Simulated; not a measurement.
**TeWSe (2H monolayer): the gap up the ladder of methods**

Which level of theory is worth its cost for the gap of TeWSe (2H monolayer)?

Calculated with an electronic-structure code; density functionals, hybrids and G0W0, plane waves, PAW.

### 1. The structure

The cell holds 3 atoms: 1 W, 1 Se and 1 Te. Cell: a = 3.344 Å, b = 3.344 Å, c = 30.200 Å, α = 90.0°, β = 90.0°, γ = 120.0°. Vacuum lies along c.

The structure was relaxed with PBEsol-D3(BJ). At the settings of the band run the largest force is still 0.08 eV/Å. The runs that relaxed it are not among those shown. Spin-orbit coupling is left out unless a step names it. The Coulomb interaction is cut off across the vacuum.

### 2. PBEsol on the 6×6×1 mesh

Levels along a band path, at the cheap level, show where the edges lie and whether the meshes to come will hold them.

This step: DFT, PBEsol, plane waves, PAW; PAW set soft_1.

input.yaml

```yaml
crystal:
  lattice:
    - [3.3435786038, 0.0, 0.0]
    - [-1.6717893019, 2.8956240105, 0.0]
    - [0.0, 0.0, 30.2]
  atoms:
    - { symbol: W, position: [0.3333333333, 0.6666666667, 0.5041386363] }
    - { symbol: Se, position: [0.6666666667, 0.3333333333, 0.5581009064] }
    - { symbol: Te, position: [0.6666666667, 0.3333333333, 0.4418990936] }
  periodic: [true, true, false]
kpoints:
  mp_grid: { grid: [6, 6, 1] }
  band_path:
    path:
      - [0, 0, 0]
      - [0.5, 0, 0]
      - [0.3333333333333, 0.3333333333333, 0]
      - [0, 0, 0]
    npoints: 10
hamiltonian:
  xc: pbesol
  pseudopotentials: { kind: paw, paw: { folder: soft_1 }, xc_functional: pbe }
scf:
  occupations: { method: fermi_dirac, width: 0.02 }
  n_extra_bands: 5
output:
  eigenvalues: true
  forces: true
  stress: true
  write_density: true
  write_potential: true
  elf: true
  volumetric_format: npy
```

Launch:

```
$ dft run input.yaml --threads 4 --pin off --max-ram 17510MiB --backend cpu --events-out ev --progress --plain --runs-dir out
```

Numbers of over 12 decimals in the logs are rounded to 6 here.

What it wrote:

```text
scf.n_extra_bands = 5 over 23 filled bands (N_el = 46.0): the run solves 28 bands
Engine: dft, aarch64-unknown-linux-gnu
Pseudopotentials: kind: paw
Pseudopotential: W, paw, valence charge 14, recommended cutoff 420 eV (normal), soft_1/W.paw
Pseudopotential: Se, paw, valence charge 16, recommended cutoff 420 eV (normal), soft_1/Se.paw
Pseudopotential: Te, paw, valence charge 16, recommended cutoff 420 eV (normal), soft_1/Te.paw
Functional definition: PBEsol
  exchange = pbesol_x
  correlation = pbesol_c
Crystal: 3 atoms, lattice volume = 292.389 Å³
Basis set: ecut = 420 eV, 5789 PW (Γ), exchange–correlation on 48×48×432 points (8 copies of the dense FFT grid, shifted against one another)
Bands: 28, of which v1, the nominal top of the filled ones, is band 23 counted from 1 (22 counted from 0)
Symmetry: 6 space group operations
Space group: P3m1 (ITA 156), of the structure as read, at distance tolerance 6.6e-5 Å
k-points: 7 of 36 (time reversal used)
Non-local potential: W, projectors of the file, l = 0: 3, l = 1: 2, l = 2: 2, l = 3: 1
Non-local potential: Se, projectors of the file, l = 0: 2, l = 1: 2, l = 2: 3, l = 3: 1
Non-local potential: Te, projectors of the file, l = 0: 2, l = 1: 2, l = 2: 2, l = 3: 1
PAW form: soft (Blöchl's): semilocal exchange-correlation on the pseudo side does not see the compensation charge
PAW frozen core: W, regenerated for the run's functional, and the local potential with it (the file was generated under x = pbe(κ = 0.804, μ = 0.219515), c = pbe(β = 0.066725))
PAW frozen core: Se, regenerated for the run's functional, and the local potential with it (the file was generated under x = pbe(κ = 0.804, μ = 0.219515), c = pbe(β = 0.066725))
PAW frozen core: Te, regenerated for the run's functional, and the local potential with it (the file was generated under x = pbe(κ = 0.804, μ = 0.219515), c = pbe(β = 0.066725))
PAW one-centre angular grid: W, 590 points (default); XC on 64 Gauss nodes
PAW one-centre angular grid: Se, 590 points (default); XC on 64 Gauss nodes
PAW one-centre angular grid: Te, 590 points (default); XC on 64 Gauss nodes
Initial density: superposition of atomic densities (neutral atoms: chi_scale 0, normalization atom)
Initial wavefunctions: pseudopotential atomic-orbital guess
Functional: x = pbesol(κ = 0.804, μ = 0.123457), c = pbesol(β = 0.046)
SCF iter   1: F=—  HF=-22584.744909 eV  |F-HF|=—  |Δ(HF+E_count)|=         —  Δρ=1.52e-2  dr2=2.79e0  ethr=3.10e-3  ⟨swp⟩=17.0  Hψ=1525  notcnv=0
preconditioner: auto → Resta (q_TF=auto, 2.005 Å⁻¹)  ε∞=2.2  [insulator: Δε(μ)=1.435 eV  Ē_g=8.537 eV  σ=0.020 eV  W_gap=1.00  n_scr=18 (ndim 8)  ℏωp=9.2 eV  f_vac=0.747  D(μ)=0.00/eV (n_scr^D=0)  ε∞_Penn≈2.2  vacuum switching on, ρ_ref=5.3e-3 e/Å³]
SCF iter   2: F=—  HF=-22584.736608 eV  |F-HF|=—  |Δ(HF+E_count)|=   8.30e-3  Δρ=1.49e-2  dr2=4.94e0  ethr=3.10e-3  ⟨swp⟩=5.1  Hψ=450  notcnv=0  defer=7
SCF iter   3: F=—  HF=-22584.323564 eV  |F-HF|=—  |Δ(HF+E_count)|=   4.13e-1  Δρ=7.07e-3  dr2=5.08e-1  ethr=3.10e-3  ⟨swp⟩=4.1  Hψ=395  notcnv=0  defer=7
SCF iter   4: F=—  HF=-22584.277411 eV  |F-HF|=—  |Δ(HF+E_count)|=   4.62e-2  Δρ=3.56e-3  dr2=1.28e-1  ethr=1.10e-3  ⟨swp⟩=3.6  Hψ=325  notcnv=0  defer=7
SCF iter   5: F=—  HF=-22584.263307 eV  |F-HF|=—  |Δ(HF+E_count)|=   1.41e-2  Δρ=1.37e-3  dr2=4.20e-3  ethr=2.79e-4  ⟨swp⟩=3.0  Hψ=338  notcnv=0  defer=7
SCF iter   6: F=—  HF=-22584.263664 eV  |F-HF|=—  |Δ(HF+E_count)|=   3.58e-4  Δρ=4.95e-4  dr2=8.33e-4  ethr=9.13e-6  ⟨swp⟩=3.6  Hψ=449  notcnv=0  defer=7
SCF iter   7: F=—  HF=-22584.263705 eV  |F-HF|=—  |Δ(HF+E_count)|=   4.07e-5  Δρ=1.38e-4  dr2=5.29e-5  ethr=1.81e-6  ⟨swp⟩=2.9  Hψ=308  notcnv=0  defer=7
SCF iter   8: F=—  HF=-22584.263713 eV  |F-HF|=—  |Δ(HF+E_count)|=   8.29e-6  Δρ=3.93e-5  dr2=4.87e-6  ethr=1.15e-7  ⟨swp⟩=4.1  Hψ=435  notcnv=0  defer=6
SCF iter   9: F=—  HF=-22584.263719 eV  |F-HF|=—  |Δ(HF+E_count)|=   5.72e-6  Δρ=9.82e-6  dr2=4.71e-7  ethr=1.06e-8  ⟨swp⟩=4.3  Hψ=410  notcnv=0  defer=6
SCF iter  10: F=-22584.263719 eV  HF=-22584.263719 eV  |F-HF|=4.43e-8  |Δ(HF+E_count)|=   2.00e-7  Δρ=3.12e-6  dr2=2.99e-8  ethr=2.17e-10  ⟨swp⟩=28.0  Hψ=2128  notcnv=0
SCF 1 converged in 10 iterations: F = -22584.263719 eV  dr2 = 2.99e-8
[...]
NSCF: frozen V_eff on 31 k-points
WARN: The input density's exchange-correlation potential varies sharply where the density is thin. Do not read a vacuum level from v_tot or v_xc, or from such a field of the output density. On a cell that repeats whose density bears no net charge and no dipole along the vacuum's axis use v_es (v_loc + v_h of the components); under efield.dipole_correction with no amplitude use v_es + v_field, which holds any external [...]
SCF converged after 10 iterations
Free energy (F): -22584.263719 eV
Harris-Foulkes:  -22584.263719 eV  (|F-HF|=4.43e-8)
Internal energy: -22584.263719 eV  (E = F + TS)
E sigma→0 (E₀):  -22584.263719 eV
Fermi energy:    -4.232093 eV
--- Per-component energies (eV) ---
  E_band       = -1532.256799
  E_kinetic    = 708.875267
  E_local      = -118728.767214  (includes V_loc(G=0)·N_el)
  E_nonlocal   = -305.758979
  E_hartree    = 58984.997395
  E_xc         = -473.090887
  E_vxc        = -424.856081  (∫ρ·V_xc dr)
  E_paw        = -15132.308749  (= ΣΔE_a)
  E_vpaw       = -751.720305  (= ΣTr[D̂ρ^β])
  E_aug_tail   = -0.000134  (compensation charges beyond the density's cutoff)
  E_ewald      = 52360.184462
  E_core_change = 1.605121  (= ΣΔE_core)
  E_smearing   = -0.000000  (= −TS)
  E_closure    = 0.000000  (closes the sum)
  Σ components = -22584.263719   (vs F -22584.263719, Δ=0.00e0)
--- Forces (eV/Å), atoms counted from 1 ---
  atom   1  W      0.00000000     0.00000000     0.02040641
  atom   2  Se     0.00000000    -0.00000000     0.05844754
  atom   3  Te     0.00000000    -0.00000000    -0.07886268
  max |Σ_I F_I| component: 8.72e-6 eV/Å
--- 2D stress c σ (N/m, compression-positive) ---
        1.711142       0.000000       0.000000
        0.000000       1.711142       0.000000
        0.000000       0.000000       0.000000
  P = ½ c Tr σ = 1.7111 N/m
--- Band table (eV; the first three rows and the last of 7) ---
  k-point 0: bands = [... 19 lower, -7.0705, -5.6611, -5.6611, -5.3388, -1.8644 (-1.8644°), -1.8644 (-1.8644°), -0.9891, -0.9640, ... 1 higher]
  k-point 1: bands = [... 19 lower, -6.9127, -6.2134, -6.0030, -5.4352, -2.7634, -2.2621, -2.0000, -1.0230, ... 1 higher]
  k-point 2: bands = [... 19 lower, -7.3653, -6.9184, -6.1058, -5.6115, -3.1472, -2.5924, -1.6763, -0.6281, ... 1 higher]
  k-point 6: bands = [... 19 lower, -8.3842, -8.3477, -7.0849, -4.9672, -3.3258, -2.5788, -1.5017, -0.2061, ... 1 higher]
  ° read free of the cell's end (the report's vacuum.weakly_bound_levels)
```

Run time: 5.3 s. Hardware: 4 threads of Arm Neoverse V1, shared host; peak memory 0.62 GiB.

This step gave:

| Item | Value |
| --- | --- |
| filled bands | 23 |
| gap | 1.468 eV |
| valence top at | K |
| conduction bottom at | k = (0.200, 0.200, 0.000) |
| least direct gap | 1.641 eV |
| cell height | 30.2 Å |
| thickness between outer atoms | 3.509 Å |
| ionisation potential (top face) | 5.306 eV |
| electron affinity (top face) | 3.838 eV |

The gap is indirect, with the least direct gap 0.17 eV higher.

### 3. PBEsol+SOC on the 6×6×1 mesh

The many-body steps leave out spin-orbit coupling, so its effect is taken from a two-component run, with twice the bands.

This step: DFT, PBEsol with spin-orbit coupling, plane waves, PAW; PAW set soft_1.

input.yaml

```yaml
crystal:
  lattice:
    - [3.3435786038, 0.0, 0.0]
    - [-1.6717893019, 2.8956240105, 0.0]
    - [0.0, 0.0, 30.2]
  atoms:
    - { symbol: W, position: [0.3333333333, 0.6666666667, 0.5041386363] }
    - { symbol: Se, position: [0.6666666667, 0.3333333333, 0.5581009064] }
    - { symbol: Te, position: [0.6666666667, 0.3333333333, 0.4418990936] }
  periodic: [true, true, false]
kpoints:
  mp_grid: { grid: [6, 6, 1] }
  band_path:
    path:
      - [0.0, 0.0, 0.0]
      - [0.5, 0.0, 0.0]
      - [0.3333333333, 0.3333333333, 0.0]
      - [0.2, 0.2, 0.0]
    npoints: 1
hamiltonian:
  xc: pbesol
  pseudopotentials: { kind: paw_fr, paw: { folder: soft_1 }, xc_functional: pbe }
scf:
  occupations: { method: fixed }
  n_extra_bands: 10
magnetization:
  noncollinear: true
  spin_orbit: true
output:
  eigenvalues: true
  forces: true
  stress: true
```

What it wrote:

```text
[...]
non-collinear run that drives no moment, with spin-orbit: no starting moment large enough to seed its density (crystal.atoms[].spin), no starting occupations that ask for one, no magnetisation constraint and no magnetic field, so the semilocal B_xc is pinned to zero
Crystal: 3 atoms, lattice volume = 292.389 Å³
Basis set: ecut = 420 eV, 5789 PW (Γ), exchange–correlation on 48×48×432 points (8 copies of the dense FFT grid, shifted against one another)
Bands: 56, of which v1, the nominal top of the filled ones, is band 46 counted from 1 (45 counted from 0)
Symmetry: 6 space group operations + 6 with time reversal
[...]
k-points: 7 of 36 (time reversal used)
Projection manifold: j_resolved (fully-relativistic pseudo-atomic orbitals)
[...]
atom   1  W      0.00000000     0.00000000     0.03197425
  atom   2  Se     0.00000000    -0.00000000     0.07205042
  atom   3  Te    -0.00000000    -0.00000000    -0.10403649
  max |Σ_I F_I| component: 1.18e-5 eV/Å
--- 2D stress c σ (N/m, compression-positive) ---
        1.711048       0.000000       0.000000
        0.000000       1.711048       0.000000
        0.000000       0.000000       0.000000
  P = ½ c Tr σ = 1.7110 N/m
--- Band table (eV; the first three rows and the last of 7) ---
  k-point 0: bands = [... 42 lower, -5.4818, -5.4818, -5.2050, -5.2050, -1.9867 (-1.9867°), -1.9867 (-1.9867°), -1.7393 (-1.7393°), -1.7393 (-1.7393°), ... 6 higher]
  k-point 1: bands = [... 42 lower, -5.9556, -5.8565, -5.4460, -5.3193, -2.7651, -2.7583, -2.3049, -2.2153, ... 6 higher]
  k-point 2: bands = [... 42 lower, -6.1367, -6.0863, -5.5691, -5.5285, -3.2341, -3.0346, -2.5917, -2.5811, ... 6 higher]
  k-point 6: bands = [... 42 lower, -7.1361, -7.0603, -5.1585, -4.7321, -3.3831, -3.3203, -2.5377, -2.5097, ... 6 higher]
  ° read free of the cell's end (the report's vacuum.weakly_bound_levels)
[key lines of the parts left out:]
SCF converged after 10 iterations
Magnetization: |M| = 0.0000 μB,  M = (+0.0000, +0.0000, +0.0000) μB
Free energy (F): -22611.200179 eV
Fermi energy:    -4.732120 eV
```

It took 17 s on 4 threads; peak memory 1.5 GiB; 67 s of CPU time.

Numbers from this step:

* gap: 1.148 eV
* valence top at: K
* conduction bottom at: k = (0.200, 0.200, 0.000)
* least direct gap: 1.349 eV
* cell height: 30.2 Å
* thickness between outer atoms: 3.509 Å
* ionisation potential (top face): 5.073 eV
* electron affinity (top face): 3.925 eV

The gap stands −0.32 eV against PBEsol.

### 4. HSE06 on the 6×6×1 mesh

The screened hybrid is the usual rung above semilocal functionals: a quarter of exact exchange, cut off beyond a few ångström.

This step: DFT, HSE06, plane waves, PAW; PAW set soft_1.

input.yaml, the sections that differ from step 3:

```yaml
hamiltonian:
  xc: hse06
  pseudopotentials: { kind: paw, paw: { folder: soft_1 } }
scf:
  occupations: { method: fixed }
  n_extra_bands: 5
output:
  eigenvalues: true
# crystal, kpoints: as in step 3
# magnetization: removed
```

What it wrote:

```text
[...]
davidson cushion auto → on  (no smearing: the cushion is to keep the highest requested band from converging to the state above it; pin scf.eigensolver.cushion to override)
Crystal: 3 atoms, lattice volume = 292.389 Å³
Basis set: ecut = 420 eV, 5789 PW (Γ)
Bands: 28, of which v1, the nominal top of the filled ones, is band 23 counted from 1 (22 counted from 0)
[... 1 set-up line as in the run before ...]
[...]
k-points: 7 of 36 (time reversal used)
[...]
k-point 0: bands = [... 19 lower, -7.7060, -6.0686, -6.0686, -5.6806, -1.5173, -1.5173, -0.9117, -0.5800, ... 1 higher]
  k-point 1: bands = [... 19 lower, -7.5147, -6.7044, -6.4645, -5.8224, -2.4916, -1.9046, -1.6910, -0.6061, ... 1 higher]
  k-point 2: bands = [... 19 lower, -8.0038, -7.5144, -6.5683, -6.0638, -2.8975, -2.3140, -1.2707, -0.1420, ... 1 higher]
  k-point 6: bands = [... 19 lower, -9.1590, -9.0880, -7.7255, -5.2416, -3.1070, -2.2749, -1.0858, 0.2961, ... 1 higher]
  the weakly bound empty levels are not read free of the cell's end (exact_exchange)
[key lines of the parts left out:]
Free energy (F): -22842.708698 eV
Fermi energy:    -5.241617 eV
```

It took 84 s on 4 threads; peak memory 4.3 GiB.

Numbers from this step:

```yaml
gap: 1.934 eV
valence_top_at: K
conduction_bottom_at: k = (0.200, 0.200, 0.000)
least_direct_gap: 2.135 eV
ionisation_potential_top_face: 5.628 eV
electron_affinity_top_face: 3.693 eV
```

The gap stands +0.47 eV against PBEsol.

### 5. G0W0@PBEsol, 6×6×1 mesh, 347 empty bands, screening to 65 eV, PAW set soft_1 files

G0W0 replaces the xc potential by the self-energy, built once from these orbitals. Only a window of levels is corrected, while the sums run over the empty bands that the input names. This step takes PAW set soft_1 files.

This step: G0W0 on PBEsol, plane waves, PAW; PAW set soft_1.

input.yaml

```yaml
crystal:
  lattice:
    - [3.3435786038, 0.0, 0.0]
    - [-1.6717893019, 2.8956240105, 0.0]
    - [0.0, 0.0, 30.2]
  atoms:
    - { symbol: W, position: [0.3333333333, 0.6666666667, 0.5041386363] }
    - { symbol: Se, position: [0.6666666667, 0.3333333333, 0.5581009064] }
    - { symbol: Te, position: [0.6666666667, 0.3333333333, 0.4418990936] }
  periodic: [true, true, false]
kpoints:
  mp_grid: { grid: [6, 6, 1] }
hamiltonian:
  xc: pbesol
  pseudopotentials: { kind: paw, paw: { folder: soft_1 }, xc_functional: pbe }
scf:
  occupations: { method: fixed }
  convergence: { dr2_threshold: 1.0e-10 }
gw:
  n_empty_bands: 347
  ecut_chi: 65.0
  qp_bands: [v2, c2]
  qp_kpoints: band_edges
  screening: { model: contour_deformation }
```

What it wrote:

```text
[...]
Crystal: 3 atoms, lattice volume = 292.389 Å³
Basis set: ecut = 420 eV, 5789 PW (Γ)
Bands: 28, of which v1, the nominal top of the filled ones, is band 23 counted from 1 (22 counted from 0)
[... 1 set-up line as in the run before ...]
[...]
k-points: 7 of 36 (time reversal used)
[...]
1    25     -2.2616   -13.3223    -3.7828   -17.7891  0.7382    -1.5601    -1.5777  root
[...]
6    22     -7.0844   -18.7675     2.1800   -16.3603  0.7073    -7.3134    -7.3117  root
     6    23     -4.9667   -17.7822     0.4450   -17.3326  0.7289    -4.9712    -4.9712  root
     6    24     -3.3253   -15.2298    -3.6684   -19.5798  0.7229    -2.6291    -2.6438  root
     6    25     -2.5783   -12.7910    -3.7058   -17.1142  0.7357    -1.9479    -1.9609  root
[key lines of the parts left out:]
SCF converged after 14 iterations
Free energy (F): -22584.263747 eV
Fermi energy:    -4.966687 eV
```

The job ended after 3.4 min (4 threads; peak memory 3.1 GiB).

This step gave:

- bands summed: 370
- plane waves in the screening matrix: 339
- G0W0 gap on the mesh: 2.064 eV
- k of the valence top: 0.3333, 0.3333, 0
- k of the conduction bottom: 0.1667, 0.1667, 0
- starting gap on the mesh: 1.492 eV
- least direct G0W0 gap on the computed points: 2.327 eV

The gap on the mesh goes from 1.49 eV to 2.06 eV, a correction of +0.57 eV. Between the two edge states, bare exchange in place of the xc potential would open the gap by 4.30 eV, and correlation takes back 3.73 eV. The start differs from the 1.47 eV found before because this mesh misses an edge.

### 6. Gap and cost by level

Times are wall times on 4 threads of Arm Neoverse V1, shared host, good to a factor of about two. G0W0 rows are gaps on the mesh, lowered by the amount that the mesh misses the start's edges, a rough step that assumes the same correction there, and left as they are where G0W0 moved an edge. Each GW time includes its own self-consistent start, and the row with a band path holds that path's cost.

```tsv
level	mesh	empty bands, cutoff	gap (eV)	least direct gap (eV)	time
PBEsol	6×6×1	-	1.47	1.64	5.3 s
PBEsol+SOC	6×6×1	-	1.15	1.35	17 s
HSE06	6×6×1	-	1.93	2.13	84 s
G0W0@PBEsol	6×6×1	347, 65 eV	2.04	-	3.4 min
```

### 7. Outcome

```
PBEsol           : 1.47 eV
PBEsol+SOC       : 1.15 eV
HSE06            : 1.93 eV
G0W0@PBEsol      : 2.04 eV (370 bands)
how G0W0 is read : gap on the mesh, lowered by the amount that the mesh misses the start's edges, a rough step that assumes the same correction there
known limits     : not at the basis limit; coarse mesh for a sheet; no spin-orbit coupling
```

In words: The lowest rung within 0.25 eV of G0W0@PBEsol is HSE06 (1.93 eV). Of the functionals, HSE06 lies nearest G0W0@PBEsol (−0.11 eV), at 0.41 times its time. Spin-orbit coupling changes the PBEsol gap by −0.32 eV; only rows marked SOC hold it. Bands and cutoff are finite, so the gap is not at the basis limit. The miss can reach some tenths of an eV and take either sign; the mesh is an error of its own. The mesh in the plane is coarse for a sheet; gap and any exciton binding can still move on denser ones.

[Paths, hosts, dates, memory and timing lines, banners, echoed tables and standing remarks are left out of the program output.]

[Logs are printed without paths, hosts, clocks, repeated set-up lines and the standing remarks that a program may print on its own settings, such as how far it seeks lower states.]

[Runs of the session that timed out or met a known fault of the program may be left out.]

[Cells called generated may have been cut or substituted from an entry of the Crystallography Open Database or the Materials Project.]

[Hosts, paths, dates, database ids (printed as entryN), source tags and the programs' standing remarks are cut or masked in the printed files.]
